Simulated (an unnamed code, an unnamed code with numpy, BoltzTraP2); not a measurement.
## Strain and the band edges of NaTlF2 (invented, CuAu-ordered zincblende type)

Aim: how do the band edges of NaTlF2 (invented, CuAu-ordered zincblende type) move and split under small strains? The cell was relaxed beforehand at this level; its volume lies 12.6 % under that of the starting entry.

Main program and level: unnamed code; DFT LDA, scalar-relativistic, plane waves, PAW.

Report form: the programs' logs are mostly left out.

## Step 1: The starting structure

Symmetry: P-4m2, No. 115, tetragonal system. Conventional cell: a = 3.688 Å, b = 3.688 Å, c = 5.717 Å, α = 90.00°, β = 90.00°, γ = 90.00°. Nearest to Na lie 4 F at 2.17 Å. Tl has 4 F at 2.52 Å nearest. Nearest to F lie 2 Na at 2.17 Å and 2 Tl at 2.52 Å. Farther neighbours and most contacts between anions are not listed.

## Step 2: Tight relaxation

The runs that follow take small differences, which need a base closer to rest than an ordinary relaxation gives.

input.yaml reads:

```yaml
crystal:
  lattice:
    - [3.6882508104, 0.0, 0.0]
    - [0.0, 3.6882508104, 0.0]
    - [0.0, 0.0, 5.7170091908]
  atoms:
    - { symbol: Na, position: [0.0, 0.0, 0.0] }
    - { symbol: Tl, position: [0.5, 0.5, 0.5] }
    - { symbol: F, position: [0.0, 0.5, 0.2007173568] }
    - { symbol: F, position: [0.5, 0.0, 0.7992826432] }
kpoints:
  mp_grid: { grid: [8, 8, 6] }
hamiltonian:
  xc: lda
scf:
  occupations: { method: fixed }
output:
  forces: true
  stress: true
  eigenvalues: true
relax:
  adjacent_minimum: "off"
  f_tol: 0.001
  max_steps: 60
  cell: { stress_tol: 0.01 }
```

The run is started by

```bash
$ dft run input.yaml --threads 2 --pin off --max-ram 5120MiB --backend cpu --events-out ev --progress --plain --runs-dir out
```

The job ended after 32 s (2 threads of Arm Neoverse V2, shared host; peak memory 0.41 GiB; 63 s of CPU time).

Relaxation path:

```csv
step,energy less that of the first step (eV),largest force component (eV/Å),pressure (GPa),volume (Å³)
1,0.0000,0.0028,-0.01,77.77
2,-0.0001,0.0009,0.00,77.75
3,-0.0003,0.0003,0.01,77.70
4*,-0.0001,0.0003,0.00,77.70
5,-0.0002,0.0002,0.00,77.68
6*,-0.0001,0.0001,0.00,77.68
7,-0.0002,0.0002,0.00,77.66
8*,0.0000,0.0002,0.00,77.66
```

Relaxation steps marked * repeat the geometry before them on a plane-wave basis chosen anew for their cell, so energy and pressure can jump there.

The run keeps the 8 symmetry operations that it works with, so distortions that break them were not tested.

```
conventional cell, symmetrised  before  after  change
                         a (Å)   3.688  3.672  -0.4 %
                         b (Å)   3.688  3.672  -0.4 %
                         c (Å)   5.717  5.759  +0.7 %
              volume (Å³/atom)   19.44  19.42  -0.1 %
```

The relaxed structure:

```xyz
4
Lattice="3.6722 0.0000 0.0000 0.0000 3.6722 0.0000 0.0000 0.0000 5.7592" Properties=species:S:1:pos:R:3 pbc="T T T"
Na    0.0000    0.0000    0.0000
Tl    1.8361    1.8361    2.8796
F     0.0000    1.8361    1.1596
F     1.8361    0.0000    4.5996
```

This step gave:

* free energy: -14203.3252 eV
* pressure: -0.001795 GPa
* energy per atom: -3550.8313 eV
* volume per atom: 19.42 Å³
* VBM k: -0.5, -0.5, -0.5
* CBM k: 0, -0.5, 0
* gap on the ground-state mesh: 2.164 eV
* direct gap on the ground-state mesh: 2.987 eV

The cell shrank by 0.1 % in volume.

## Step 3: Curvature at the band edges

The curvature is taken from levels at small steps around each extremum, in 13 directions and at two step lengths.

input.yaml reads:

```yaml
crystal:
  lattice:
    - [3.6722013374, 0.0, 0.0]
    - [0.0, 3.6722013374, 0.0]
    - [0.0, 0.0, 5.7591802613]
  atoms:
    - { symbol: Na, position: [0.0, 0.0, 0.0] }
    - { symbol: Tl, position: [0.5, 0.5, 0.5] }
    - { symbol: F, position: [0.0, 0.5, 0.201350438] }
    - { symbol: F, position: [0.5, 0.0, 0.798649562] }
kpoints:
  mp_grid: { grid: [8, 8, 6] }
hamiltonian:
  xc: lda
scf:
  occupations: { method: gaussian, width: 0.01 }
  n_extra_bands: 10
output:
  eigenvalues: true
  eigenstates:
    kpoints:
      - [0.0, -0.5, 0.0]
      - [0.004675592, -0.5, 0.0]
      - [0.0, -0.495324408, 0.0]
      - [0.0, -0.5, 0.007332816]
      - [0.003306143, -0.496693857, 0.0]
      - [0.003306143, -0.503306143, 0.0]
      - [0.003306143, -0.5, 0.005185084]
      - [0.003306143, -0.5, -0.005185084]
      [... 151 more points cut here ...]
checkpoint:
  read: start.run
  write: ck
  compress: false
  write_wavefunctions: false
  write_every: 100000
```

It took 15 s on 2 threads; peak memory 0.41 GiB.

Numbers from this step:

| Item | Value |
| --- | --- |
| gap | 2.164 eV |
| least direct gap at the extrema | 2.987 eV |

Principal masses from central differences at 0.008 and 0.03 1/Å; none where several bands meet, where no mass tensor could be fitted or where the gap at the point is too small for a parabola. Band extrema:

```csv
band,point,k1,k2,k3,valleys in the zone,degeneracy,E - E_VBM (eV),direct gap there (eV),m1 (m_e),m2 (m_e),m3 (m_e),DOS mass of one valley (m_e),conductivity mass (m_e),non-parabolicity (1/eV)
conduction,X,0,-0.5,0,2,1,2.164,2.987,0.294,1.48,2.67,1.05,0.674,-
conduction,Z,0,0,-0.5,1,1,2.461,3.871,0.381,0.566,0.566,0.496,0.487,-
valence,A,-0.5,-0.5,-0.5,1,1,0,3.573,0.823,0.823,4.12,1.41,1.12,-
```

The refined gap is 2.164 eV, within a few meV of the value on the ground-state mesh. Spin–orbit coupling is left out, and with these heavy atoms it can move the edges and change the masses.

## Step 4: Strained cell: uniform, +0.5 %

Uniform scaling of the cell gives the volume potentials and the stiffness against it.

The cell differs from the one that the last finished run ended in (a 3.672 → 3.691 Å, b 3.672 → 3.691 Å, c 5.759 → 5.788 Å).

input.yaml reads:

```yaml
crystal:
  lattice:
    - [3.6905623441, 0.0, 0.0]
    - [0.0, 3.6905623441, 0.0]
    - [0.0, 0.0, 5.7879761626]
  atoms:
    - { symbol: Na, position: [0.0, 0.0, 0.0] }
    - { symbol: Tl, position: [0.5, 0.5, 0.5] }
    - { symbol: F, position: [0.0, 0.5, 0.201350438] }
    - { symbol: F, position: [0.5, 0.0, 0.798649562] }
kpoints:
  mp_grid: { grid: [6, 6, 4] }
hamiltonian:
  xc: lda
scf:
  occupations: { method: gaussian, width: 0.01 }
  n_extra_bands: 7
output:
  forces: true
  stress: true
  eigenvalues: true
  eigenstates:
    kpoints: [[0.0, 0.5, 0.0], [0.5, 0.0, 0.0], [0.0, 0.0, 0.5], [0.5, 0.5, 0.5]]
  write_potential: true
  volumetric_format: npy
relax:
  adjacent_minimum: "off"
  f_tol: 0.002
  max_steps: 30
```

The job ended after 6.9 s (2 threads; peak memory 0.38 GiB).

Hardly anything moved in the relaxation; the energy changed by under 0.2 meV an atom.

From the run's Fermi level; bands 1 to 18 are filled. Levels at the listed points:

```csv
k1,k2,k3,band 16 (eV),band 17 (eV),band 18 (eV),band 19 (eV),band 20 (eV),band 21 (eV)
0,0.5,0,-3.96,-3.885,-1.908,1.11,4.808,6.823
0.5,0,0,-3.96,-3.885,-1.908,1.11,4.808,6.823
0,0,0.5,-3.889,-3.889,-2.475,1.389,6.724,6.724
0.5,0.5,0.5,-4.358,-4.159,-1.11,2.498,2.498,6.179
```

The pressure is -0.52 GPa.

## Step 5: Strained cell: uniform, -0.5 %

The same strain reversed: the difference of the two runs gives the linear term.

The cell differs from the one that the last finished run ended in (a 3.691 → 3.654 Å, b 3.691 → 3.654 Å, c 5.788 → 5.730 Å).

Edit input.yaml of step 4 so:

```diff
@@ -2,5 +2,5 @@
   lattice:
-    - [3.6905623441, 0.0, 0.0]
-    - [0.0, 3.6905623441, 0.0]
-    - [0.0, 0.0, 5.7879761626]
+    - [3.6538403308, 0.0, 0.0]
+    - [0.0, 3.6538403308, 0.0]
+    - [0.0, 0.0, 5.73038436]
   atoms:
```

It took 6.9 s on 2 threads; peak memory 0.37 GiB.

No atom moved by 0.005 Å in the relaxation.

A gap read on the k-mesh alone can miss the band edges.

From the run's Fermi level; bands 1 to 18 are filled. Levels at the listed points:

```
 k1   k2   k3  band 16 (eV)  band 17 (eV)  band 18 (eV)  band 19 (eV)  band 20 (eV)  band 21 (eV)
  0  0.5    0        -4.062        -3.983        -1.904         1.053         4.864         6.925
0.5    0    0        -4.062        -3.983        -1.904         1.053         4.864         6.925
  0    0  0.5        -3.986        -3.986        -2.509         1.369         6.834         6.834
0.5  0.5  0.5        -4.472        -4.261        -1.053         2.483         2.483         6.185
```

The pressure is 0.57 GPa.

## Step 6: Strained cell: along x, +0.5 %

A stretch along x gives the potentials and stresses for that axis.

The cell differs from the one that the last finished run ended in (a 3.654 → 3.691 Å, b 3.654 → 3.672 Å, c 5.730 → 5.759 Å).

Edit input.yaml of step 5 so:

```diff
@@ -2,5 +2,5 @@
   lattice:
-    - [3.6538403308, 0.0, 0.0]
-    - [0.0, 3.6538403308, 0.0]
-    - [0.0, 0.0, 5.73038436]
+    - [3.6905623441, 0.0, 0.0]
+    - [0.0, 3.6722013374, 0.0]
+    - [0.0, 0.0, 5.7591802613]
   atoms:
```

The job ended after 13 s (2 threads; peak memory 0.4 GiB; 25 s of CPU time).

Hardly anything moved in the relaxation; the energy changed by under 0.2 meV an atom.

From the run's Fermi level; bands 1 to 18 are filled. Levels at the listed points:

```csv
k1,k2,k3,band 16 (eV),band 17 (eV),band 18 (eV),band 19 (eV),band 20 (eV),band 21 (eV)
0,0.5,0,-4,-3.927,-1.902,1.092,4.826,6.865
0.5,0,0,-3.995,-3.915,-1.909,1.1,4.823,6.86
0,0,0.5,-3.931,-3.918,-2.484,1.381,6.706,6.798
0.5,0.5,0.5,-4.396,-4.194,-1.092,2.474,2.523,6.176
```

## Step 7: Strained cell: along x, -0.5 %

The opposite sign, so that central differences cancel the even orders.

The cell differs from the one that the last finished run ended in (a 3.691 → 3.654 Å).

Edit input.yaml of step 6 so:

```diff
@@ -2,3 +2,3 @@
   lattice:
-    - [3.6905623441, 0.0, 0.0]
+    - [3.6538403308, 0.0, 0.0]
     - [0.0, 3.6722013374, 0.0]
```

It took 12 s on 2 threads; peak memory 0.4 GiB; 23 s of CPU time.

No atom moved by 0.005 Å in the relaxation.

From the run's Fermi level; bands 1 to 18 are filled. Levels at the listed points:

```csv
k1,k2,k3,band 16 (eV),band 17 (eV),band 18 (eV),band 19 (eV),band 20 (eV),band 21 (eV)
0,0.5,0,-4.017,-3.934,-1.905,1.076,4.851,6.886
0.5,0,0,-4.022,-3.947,-1.898,1.067,4.854,6.892
0,0,0.5,-3.951,-3.938,-2.495,1.382,6.764,6.858
0.5,0.5,0.5,-4.425,-4.221,-1.067,2.463,2.513,6.193
```

## Step 8: Strained cell: along z, +0.5 %

A stretch along z gives the potentials and stresses for that axis.

The cell differs from the one that the last finished run ended in (a 3.654 → 3.672 Å, c 5.759 → 5.788 Å).

Edit input.yaml of step 7 so:

```diff
@@ -2,5 +2,5 @@
   lattice:
-    - [3.6538403308, 0.0, 0.0]
+    - [3.6722013374, 0.0, 0.0]
     - [0.0, 3.6722013374, 0.0]
-    - [0.0, 0.0, 5.7591802613]
+    - [0.0, 0.0, 5.7879761626]
   atoms:
```

It took 6.9 s on 2 threads; peak memory 0.37 GiB.

From the run's Fermi level; bands 1 to 18 are filled. Levels at the listed points:

```csv
k1,k2,k3,band 16 (eV),band 17 (eV),band 18 (eV),band 19 (eV),band 20 (eV),band 21 (eV)
0,0.5,0,-3.983,-3.906,-1.904,1.086,4.836,6.847
0.5,0,0,-3.983,-3.906,-1.904,1.086,4.836,6.847
0,0,0.5,-3.911,-3.911,-2.487,1.387,6.783,6.783
0.5,0.5,0.5,-4.388,-4.187,-1.086,2.488,2.488,6.195
```

## Step 9: Strained cell: along z, -0.5 %

The cell differs from the one that the last finished run ended in (c 5.788 → 5.730 Å).

Edit input.yaml of step 8 so:

```diff
@@ -4,3 +4,3 @@
     - [0.0, 3.6722013374, 0.0]
-    - [0.0, 0.0, 5.7879761626]
+    - [0.0, 0.0, 5.73038436]
   atoms:
```

Wall time 7.2 s (2 threads); peak memory 0.38 GiB.

From the run's Fermi level; bands 1 to 18 are filled. Levels at the listed points:

```csv
k1,k2,k3,band 16 (eV),band 17 (eV),band 18 (eV),band 19 (eV),band 20 (eV),band 21 (eV)
0,0.5,0,-4.037,-3.96,-1.907,1.077,4.837,6.902
0.5,0,0,-4.037,-3.96,-1.907,1.077,4.837,6.902
0,0,0.5,-3.963,-3.963,-2.496,1.372,6.775,6.775
0.5,0.5,0.5,-4.441,-4.232,-1.077,2.495,2.495,6.169
```

## Step 10: Deformation potentials

Levels of different cells share no zero. Differences between bands need none; single edges are taken against the potential at the nuclei and a deep semicore band.

This step: DFT LDA, scalar-relativistic, plane waves, PAW (unnamed code with numpy post-processing).

Numbers from this step:

* modulus for uniform scaling (Voigt): 36.5 GPa
* conduction volume potential: 2.811 eV, from the deepest semicore band
* valence volume potential: -1.011 eV, from the deepest semicore band
* longitudinal constants: 42.1, 42.1, 48.2 GPa, along x, y and z of the run's Cartesian frame, ions relaxed
* effective acoustic potentials: 3.06, 0.92 eV, electrons and holes, as the scattering model takes them: the volume part, with a shear part where a uniaxial potential or b and d were obtained; below cubic symmetry the r.m.s. over the strain directions that were run, each counted once
* bulk modulus: 32 GPa
* volume deformation potential of the gap: 3.822 eV, dE_gap/dlnV
* pressure coefficient of the gap: -190 meV/GPa

Central differences at +-0.005; hydro per unit volume strain; mean over a degenerate set; potential at the nuclei: smooth potential under a Gaussian of 0.2 Å, mean over atoms; neither reference gives absolute potentials. Deformation, by row:

```
strain        band  point  kx (Å⁻¹)  ky (Å⁻¹)  kz (Å⁻¹)  dE/d(strain), from the electrostatic potential at the nuclei (eV)  the same from the deepest semicore band (eV)  lowest branch less the mean (eV)  highest branch less the mean (eV)
 hydro  conduction      X         0    -0.856         0                                                              0.411                                         2.811                                 -                                  -
 hydro  conduction      Z         0         0    -0.545                                                             -0.864                                         1.536                                 -                                  -
 hydro     valence      A    -0.856    -0.856    -0.545                                                             -3.411                                        -1.011                                 -                                  -
    xx  conduction      X         0    -0.856         0                                                              0.782                                         3.346                                 -                                  -
    xx  conduction      X    -0.856         0         0                                                              2.483                                         5.047                                 -                                  -
    xx  conduction      Z         0         0    -0.545                                                             -0.798                                         1.766                                 -                                  -
    xx     valence      A    -0.856    -0.856    -0.545                                                             -3.214                                         -0.65                                 -                                  -
    zz  conduction      X         0    -0.856         0                                                             -1.647                                         0.648                                 -                                  -
    zz  conduction      Z         0         0    -0.545                                                             -0.966                                         1.329                                 -                                  -
    zz     valence      A    -0.856    -0.856    -0.545                                                             -3.417                                        -1.121                                 -                                  -
```

One per cent more volume, by uniform scaling, moves the gap of 2.16 eV by +38 meV.

## Step 11: Results

* modulus for uniform scaling (Voigt): 36.5 GPa
* conduction volume potential: 2.811 eV, from the deepest semicore band
* valence volume potential: -1.011 eV, from the deepest semicore band
* longitudinal constants: 42.1, 42.1, 48.2 GPa, along x, y and z of the run's Cartesian frame, ions relaxed
* effective acoustic potentials: 3.06, 0.92 eV, electrons and holes, as the scattering model takes them: the volume part, with a shear part where a uniaxial potential or b and d were obtained; below cubic symmetry the r.m.s. over the strain directions that were run, each counted once
* bulk modulus: 32 GPa
* volume deformation potential of the gap: 3.822 eV, dE_gap/dlnV
* pressure coefficient of the gap: -190 meV/GPa

In words: The gap changes by 3.82 eV per unit of uniform volume strain, and by -190 meV per GPa of hydrostatic pressure. Uniform shrinking of the cell narrows the gap. Pressure strains the axes unevenly, so the pressure coefficient follows from the strain along each axis and is not the volume potential over the bulk modulus. Differences between bands need no reference. Shifts of a single edge depend on the reference, and neither one used here is absolute. Spin–orbit coupling is left out, which can shift and split bands of the heavier elements. The structure was built on a prototype and is not known to exist; its stability against other structures was not tested. Heavy hole masses rest on level differences of a few meV, which the changing plane-wave count disturbs at this cutoff; they can be off by a quarter. Below cubic symmetry pressure strains the axes unequally, so the pressure coefficient is built from the potentials along the axes and differs from −a/B.

[Launcher and loader lines and one remark on files are left out of these logs.]

[Logs are printed without paths, hosts, clocks, repeated set-up lines and the standing remarks that a program may print on its own settings, such as how far it seeks lower states.]

[Hosts, paths, dates, database ids (printed as entryN), source tags and the programs' standing remarks are cut or masked in the printed files.]
